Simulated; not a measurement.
## How strongly the parts of twisted Zr2CO2 MXene bilayer, 38.21° (70 atoms) bind

How much energy holds the two parts of twisted Zr2CO2 MXene bilayer, 38.21° (70 atoms) together, and how does it fall off with distance?

Method: Kohn-Sham DFT, PBE+D3(BJ), PAW (set soft_2), plane waves.

### Step 1. Starting point

The cell holds 70 atoms: 14 C, 28 Zr and 28 O. Cell: a = 8.757 Å, b = 8.757 Å, c = 28.150 Å, α = 90.0°, β = 90.0°, γ = 120.0°. It derives from Zr2CO2 (Zr2CO2 MXene). Zr2CO2 MXene (a = 3.31 Å) under Zr2CO2 MXene (a = 3.31 Å), bilayer, commensurate cell of 7 unit cells a layer, twist 38.21 deg; facing planes 2.95 Å apart; 16 Å of vacuum; layers as built, displaced by a Gaussian of 0.01 Å. Regions: layer 1, 35 atoms (7 C, 14 Zr and 14 O); layer 2, 35 atoms (7 C, 14 Zr and 14 O). Vacuum lies along c.

### Step 2. Single point at the start

A single point comes first, to see the forces before anything moves.

input.yaml reads:

```yaml
crystal:
  lattice:
    - [8.7574, 0.0, 0.0]
    - [-4.3787, 7.58413, 0.0]
    - [0.0, 0.0, 28.15]
  atoms:
    - { symbol: C, position: [0.00039, 0.99907, 0.36588] }
    - { symbol: Zr, position: [0.19131, 0.23727, 0.41452] }
    - { symbol: Zr, position: [0.23774, 0.04868, 0.31693] }
    - { symbol: O, position: [0.23877, 0.04787, 0.44799] }
    - { symbol: O, position: [0.18939, 0.23813, 0.28383] }
    - { symbol: C, position: [0.14369, 0.43058, 0.36598] }
    - { symbol: Zr, position: [0.33008, 0.6662, 0.41404] }
    - { symbol: Zr, position: [0.38221, 0.47558, 0.31765] }
    - { symbol: O, position: [0.3798, 0.47349, 0.44664] }
    - { symbol: O, position: [0.33214, 0.66777, 0.28343] }
    - { symbol: C, position: [0.28627, 0.85769, 0.36608] }
    - { symbol: Zr, position: [0.47485, 0.09565, 0.41449] }
    - { symbol: Zr, position: [0.52379, 0.90418, 0.31697] }
    - { symbol: O, position: [0.5247, 0.90447, 0.44758] }
    - { symbol: O, position: [0.4773, 0.09583, 0.28438] }
    - { symbol: C, position: [0.4263, 0.28476, 0.36574] }
    - { symbol: Zr, position: [0.61869, 0.5242, 0.41436] }
    - { symbol: Zr, position: [0.66711, 0.33156, 0.31795] }
    - { symbol: O, position: [0.66551, 0.3347, 0.4481] }
    - { symbol: O, position: [0.61992, 0.52768, 0.28403] }
    - { symbol: C, position: [0.57208, 0.71448, 0.36616] }
    - { symbol: Zr, position: [0.7618, 0.95158, 0.41463] }
    - { symbol: Zr, position: [0.81136, 0.7618, 0.31676] }
    - { symbol: O, position: [0.81059, 0.76231, 0.44738] }
    - { symbol: O, position: [0.76245, 0.95336, 0.28365] }
    - { symbol: C, position: [0.7138, 0.14224, 0.36566] }
    - { symbol: Zr, position: [0.90435, 0.3791, 0.41447] }
    - { symbol: Zr, position: [0.95295, 0.19166, 0.31752] }
    - { symbol: O, position: [0.95337, 0.19224, 0.44835] }
    - { symbol: O, position: [0.90651, 0.38266, 0.2843] }
    - { symbol: C, position: [0.85615, 0.57154, 0.36562] }
    - { symbol: Zr, position: [0.04661, 0.80961, 0.4147] }
    - { symbol: Zr, position: [0.09541, 0.62046, 0.31732] }
    - { symbol: O, position: [0.09502, 0.61997, 0.44702] }
    - { symbol: O, position: [0.04952, 0.80978, 0.28398] }
    - { symbol: C, position: [0.08378, 0.6439, 0.63444] }
    - { symbol: Zr, position: [0.84528, 0.45245, 0.68233] }
    - { symbol: Zr, position: [0.89241, 0.69184, 0.58551] }
    - { symbol: O, position: [0.89161, 0.69062, 0.71591] }
    - { symbol: O, position: [0.8451, 0.4518, 0.5525] }
    - { symbol: C, position: [0.94054, 0.92882, 0.63389] }
    - { symbol: Zr, position: [0.70275, 0.73874, 0.68288] }
    - { symbol: Zr, position: [0.75028, 0.97713, 0.58557] }
    - { symbol: O, position: [0.75167, 0.97873, 0.71599] }
    - { symbol: O, position: [0.69986, 0.7382, 0.55197] }
    - { symbol: C, position: [0.65431, 0.50288, 0.63398] }
    - { symbol: Zr, position: [0.41687, 0.30974, 0.68275] }
    - { symbol: Zr, position: [0.46546, 0.54824, 0.58532] }
    - { symbol: O, position: [0.46489, 0.54933, 0.71604] }
    - { symbol: O, position: [0.41556, 0.30796, 0.55265] }
    - { symbol: C, position: [0.79795, 0.21677, 0.63438] }
    - { symbol: Zr, position: [0.55947, 0.02492, 0.68274] }
    - { symbol: Zr, position: [0.60677, 0.26276, 0.5852] }
    - { symbol: O, position: [0.60508, 0.26299, 0.71508] }
    - { symbol: O, position: [0.55766, 0.02518, 0.55204] }
    - { symbol: C, position: [0.51421, 0.79001, 0.63403] }
    - { symbol: Zr, position: [0.27303, 0.59601, 0.68306] }
    - { symbol: Zr, position: [0.32144, 0.83541, 0.58577] }
    - { symbol: O, position: [0.32084, 0.83422, 0.71592] }
    - { symbol: O, position: [0.27556, 0.59646, 0.55195] }
    - { symbol: C, position: [0.22487, 0.35792, 0.63436] }
    - { symbol: Zr, position: [0.98642, 0.16651, 0.68253] }
    - { symbol: Zr, position: [0.03395, 0.40385, 0.58523] }
    - { symbol: O, position: [0.03358, 0.40416, 0.71591] }
    - { symbol: O, position: [0.98879, 0.16838, 0.55266] }
    - { symbol: C, position: [0.36833, 0.07236, 0.63423] }
    - { symbol: Zr, position: [0.12882, 0.87871, 0.68232] }
    - { symbol: Zr, position: [0.1819, 0.11992, 0.58543] }
    - { symbol: O, position: [0.17762, 0.12165, 0.71565] }
    - { symbol: O, position: [0.12993, 0.88076, 0.5522] }
kpoints:
  mp_grid: { grid: [3, 3, 1] }
hamiltonian:
  xc: pbe
  dispersion: d3bj
scf:
  occupations: { method: fixed }
output:
  forces: true
```

Started as:

```bash
dft run input.yaml --threads 4 --pin off --max-ram 15872MiB --backend cpu --events-out ev --progress --plain --runs-dir out
```

Numbers of over 12 decimals in the logs are rounded to 6 here.

The program printed:

```text
[...]
Pseudopotentials: kind: paw
Pseudopotential: C, paw, valence charge 4, recommended cutoff 420 eV (normal), C.paw
Pseudopotential: Zr, paw, valence charge 12, recommended cutoff 420 eV (normal), Zr.paw
Pseudopotential: O, paw, valence charge 6, recommended cutoff 420 eV (normal), O.paw
[...]
Crystal: 70 atoms, lattice volume = 1869.646 Å³
Basis set: ecut = 420 eV, 36605 PW (Γ), exchange–correlation on 120×120×384 points (8 copies of the dense FFT grid, shifted against one another)
Bands: 350, of which v1, the nominal top of the filled ones, is band 280 counted from 1 (279 counted from 0)
Symmetry: 1 space group operations
Space group: P1 (ITA 1), of the structure as read, at distance tolerance 1.2e-4 Å
k-points: 5 of 9 (time reversal used)
[...]
Initial density: superposition of atomic densities (neutral atoms: chi_scale 0, normalization atom), corrected by the library's trained network
Initial wavefunctions: pseudopotential atomic-orbital guess
[...]
SCF iter   1: F=—  HF=-136651.051946 eV  |F-HF|=—  |Δ(HF+E_count)|=         —  Δρ=4.03e-3  dr2=4.77e-1  ethr=1.77e-3  ⟨swp⟩=5.0  Hψ=6407  notcnv=0  defer=314
preconditioner: auto → Resta (q_TF=auto, 2.232 Å⁻¹)  ε∞=3.8  [insulator: Δε(μ)=1.167 eV  Ē_g=9.478 eV  n_scr=336 (ndim 8)  ℏωp=15.7 eV  f_vac=0.492  ε∞_Penn≈3.8  vacuum switching on, ρ_ref=6.5e-3 e/Å³]
[...]
SCF iter   9: F=—  HF=-136650.979199 eV  |F-HF|=—  |Δ(HF+E_count)|=   8.56e-7  Δρ=6.66e-6  dr2=1.02e-6  ethr=2.39e-10  ⟨swp⟩=4.0  Hψ=3715  notcnv=0  defer=310
SCF iter  10: F=-136650.979199 eV  HF=-136650.979199 eV  |F-HF|=2.38e-8  |Δ(HF+E_count)|=   1.25e-7  Δρ=1.67e-6  dr2=6.47e-8  ethr=1.79e-11  ⟨swp⟩=3.0  Hψ=6238  notcnv=0
SCF 1 converged in 10 iterations: F = -136650.979199 eV  dr2 = 6.47e-8
[...]
SCF converged after 10 iterations
Free energy (F): -136650.979199 eV
Harris-Foulkes:  -136650.979199 eV  (|F-HF|=2.38e-8)
Internal energy: -136650.979199 eV  (E = F + TS)
E sigma→0 (E₀):  -136650.979199 eV
Fermi energy:    3.012615 eV
--- Per-component energies (eV) ---
[...]
Σ components = -136650.979199   (vs F -136650.979199, Δ=0.00e0)
--- Forces (eV/Å), atoms counted from 1 ---
  atom   1  C     -0.05718196     0.15118457    -0.00641360
  atom   2  Zr    -0.26117949     0.06259010     0.76822440
  atom   3  Zr     0.09577742    -0.05903148    -0.58202264
  atom   4  O     -0.05380245     0.05173462    -0.24601003
[...]
atom  70  O      0.03082774    -0.00184272     0.20027684
  max |Σ_I F_I| component: 2.02e-4 eV/Å
```

Run time: 2.8 min. Hardware: 4 threads of Arm Neoverse V1, shared host; peak memory 9.7 GiB.

Reading the cycles: dr2 is the Hartree energy of the density residual (eV), the measure of convergence; HF is the Harris–Foulkes estimate of the energy, which meets the free energy F at convergence.

The r.m.s. force at the start is 0.32 eV/Å.

### Step 3. Relaxation

The atoms are relaxed in the fixed cell, aiming at the force tolerance of the input.

input.yaml reads:

```yaml
crystal:
  lattice:
    - [8.7574, 0.0, 0.0]
    - [-4.3787, 7.58413, 0.0]
    - [0.0, 0.0, 28.15]
  atoms:
    [... the 70 atom lines of step 2 ...]
kpoints:
  mp_grid: { grid: [3, 3, 1] }
hamiltonian:
  xc: pbe
  dispersion: d3bj
scf:
  occupations: { method: fixed }
output:
  forces: true
relax:
  f_tol: 0.05
  max_steps: 120
```

The program printed:

```text
[...]
Crystal: 70 atoms, lattice volume = 1869.646 Å³
Basis set: ecut = 420 eV, 36605 PW (Γ), exchange–correlation on 120×120×384 points (8 copies of the dense FFT grid, shifted against one another)
Bands: 350, of which v1, the nominal top of the filled ones, is band 280 counted from 1 (279 counted from 0)
Symmetry: 1 space group operations
[...]
k-points: 5 of 9 (time reversal used)
[...]
SCF iter   1: F=—  HF=-136651.051943 eV  |F-HF|=—  |Δ(HF+E_count)|=         —  Δρ=4.03e-3  dr2=4.77e-1  ethr=1.77e-3  ⟨swp⟩=5.0  Hψ=6407  notcnv=0  defer=314
[...]
SCF iter   6: F=—  HF=-136650.979155 eV  |F-HF|=—  |Δ(HF+E_count)|=   2.84e-5  Δρ=7.20e-5  dr2=1.01e-4  ethr=7.30e-8  ⟨swp⟩=3.0  Hψ=3541  notcnv=0  defer=340
SCF iter   7: F=-136650.979194 eV  HF=-136650.979196 eV  |F-HF|=1.85e-6  |Δ(HF+E_count)|=   4.15e-5  Δρ=1.95e-5  dr2=8.64e-6  ethr=1.12e-8  ⟨swp⟩=2.2  Hψ=5254  notcnv=0
SCF 1 converged in 7 iterations: F = -136650.979194 eV  dr2 = 8.64e-6
[...]
relax step   1: F+E_penalty+E_count = -136650.97919448 eV  Δ(F+E_penalty+E_count) = +0.000e0 eV  max|allowed force component| = 9.176e-1 eV/Å  Δτ_max = 0.0000 Å  (7 SCF iters, dr2 threshold 6.25e-5 eV, accepted)
[...]
relax step   2: F+E_penalty+E_count = -136650.25934842 eV  Δ(F+E_penalty+E_count) = +7.198e-1 eV  max|allowed force component| = 1.300e0 eV/Å  Δτ_max = 0.1933 Å  (8 SCF iters, dr2 threshold 5.26e-5 eV, rejected (line search))
[...]
relax step   3: F+E_penalty+E_count = -136651.36993231 eV  Δ(F+E_penalty+E_count) = -3.907e-1 eV  max|allowed force component| = 1.570e-1 eV/Å  Δτ_max = 0.0937 Å  (11 SCF iters, accepted)
[...]
relax step   4: F+E_penalty+E_count = -136651.40451819 eV  Δ(F+E_penalty+E_count) = -3.459e-2 eV  max|allowed force component| = 3.198e-2 eV/Å  Δτ_max = 0.0464 Å  (10 SCF iters, accepted)
SCF converged after 10 iterations
Free energy (F): -136651.404518 eV
[...]
Internal energy: -136651.404518 eV  (E = F + TS)
E sigma→0 (E₀):  -136651.404518 eV
Fermi energy:    3.251875 eV
[...]
Σ components = -136651.404518   (vs F -136651.404518, Δ=0.00e0)
--- Forces (eV/Å), atoms counted from 1 ---
  atom   1  C      0.00169115     0.00056056     0.01201502
  atom   2  Zr     0.00071457    -0.00023044    -0.01899680
  atom   3  Zr    -0.00007152     0.00175676     0.01066706
  atom   4  O      0.00132805     0.00024478     0.02755149
[...]
atom  70  O      0.00203577     0.00193211    -0.02490203
  max |Σ_I F_I| component: 2.20e-4 eV/Å
--- Relaxed structure (4 steps of the walk, 3 accepted, 0 SCFs on fresh bases) ---
  F+E_penalty+E_count = -136651.40451819 eV   max|allowed force component| = 3.198e-2 eV/Å
  atoms:
    - { symbol: C, position: [0.000395031, 1.000447, 0.368995] }
    - { symbol: Zr, position: [0.190622, 0.238738, 0.418347] }
    - { symbol: Zr, position: [0.238184, 0.047820, 0.319675] }
    - { symbol: O, position: [0.238850, 0.049381, 0.450882] }
[...]
- { symbol: O, position: [0.129602, 0.880380, 0.548923] }
```

The job ended after 9.5 min (4 threads; peak memory 9.7 GiB).

The relaxation converged after 4 steps, 0.425 eV below its start, with a largest force component of 0.032 eV/Å.

[end of part 1 of 3]

[Logs are printed without paths, hosts, clocks, repeated set-up lines and the standing remarks that a program may print on its own settings, such as how far it seeks lower states.]

[Hosts, paths, dates, database ids (printed as entryN), source tags and the programs' standing remarks are cut or masked in the printed files.]
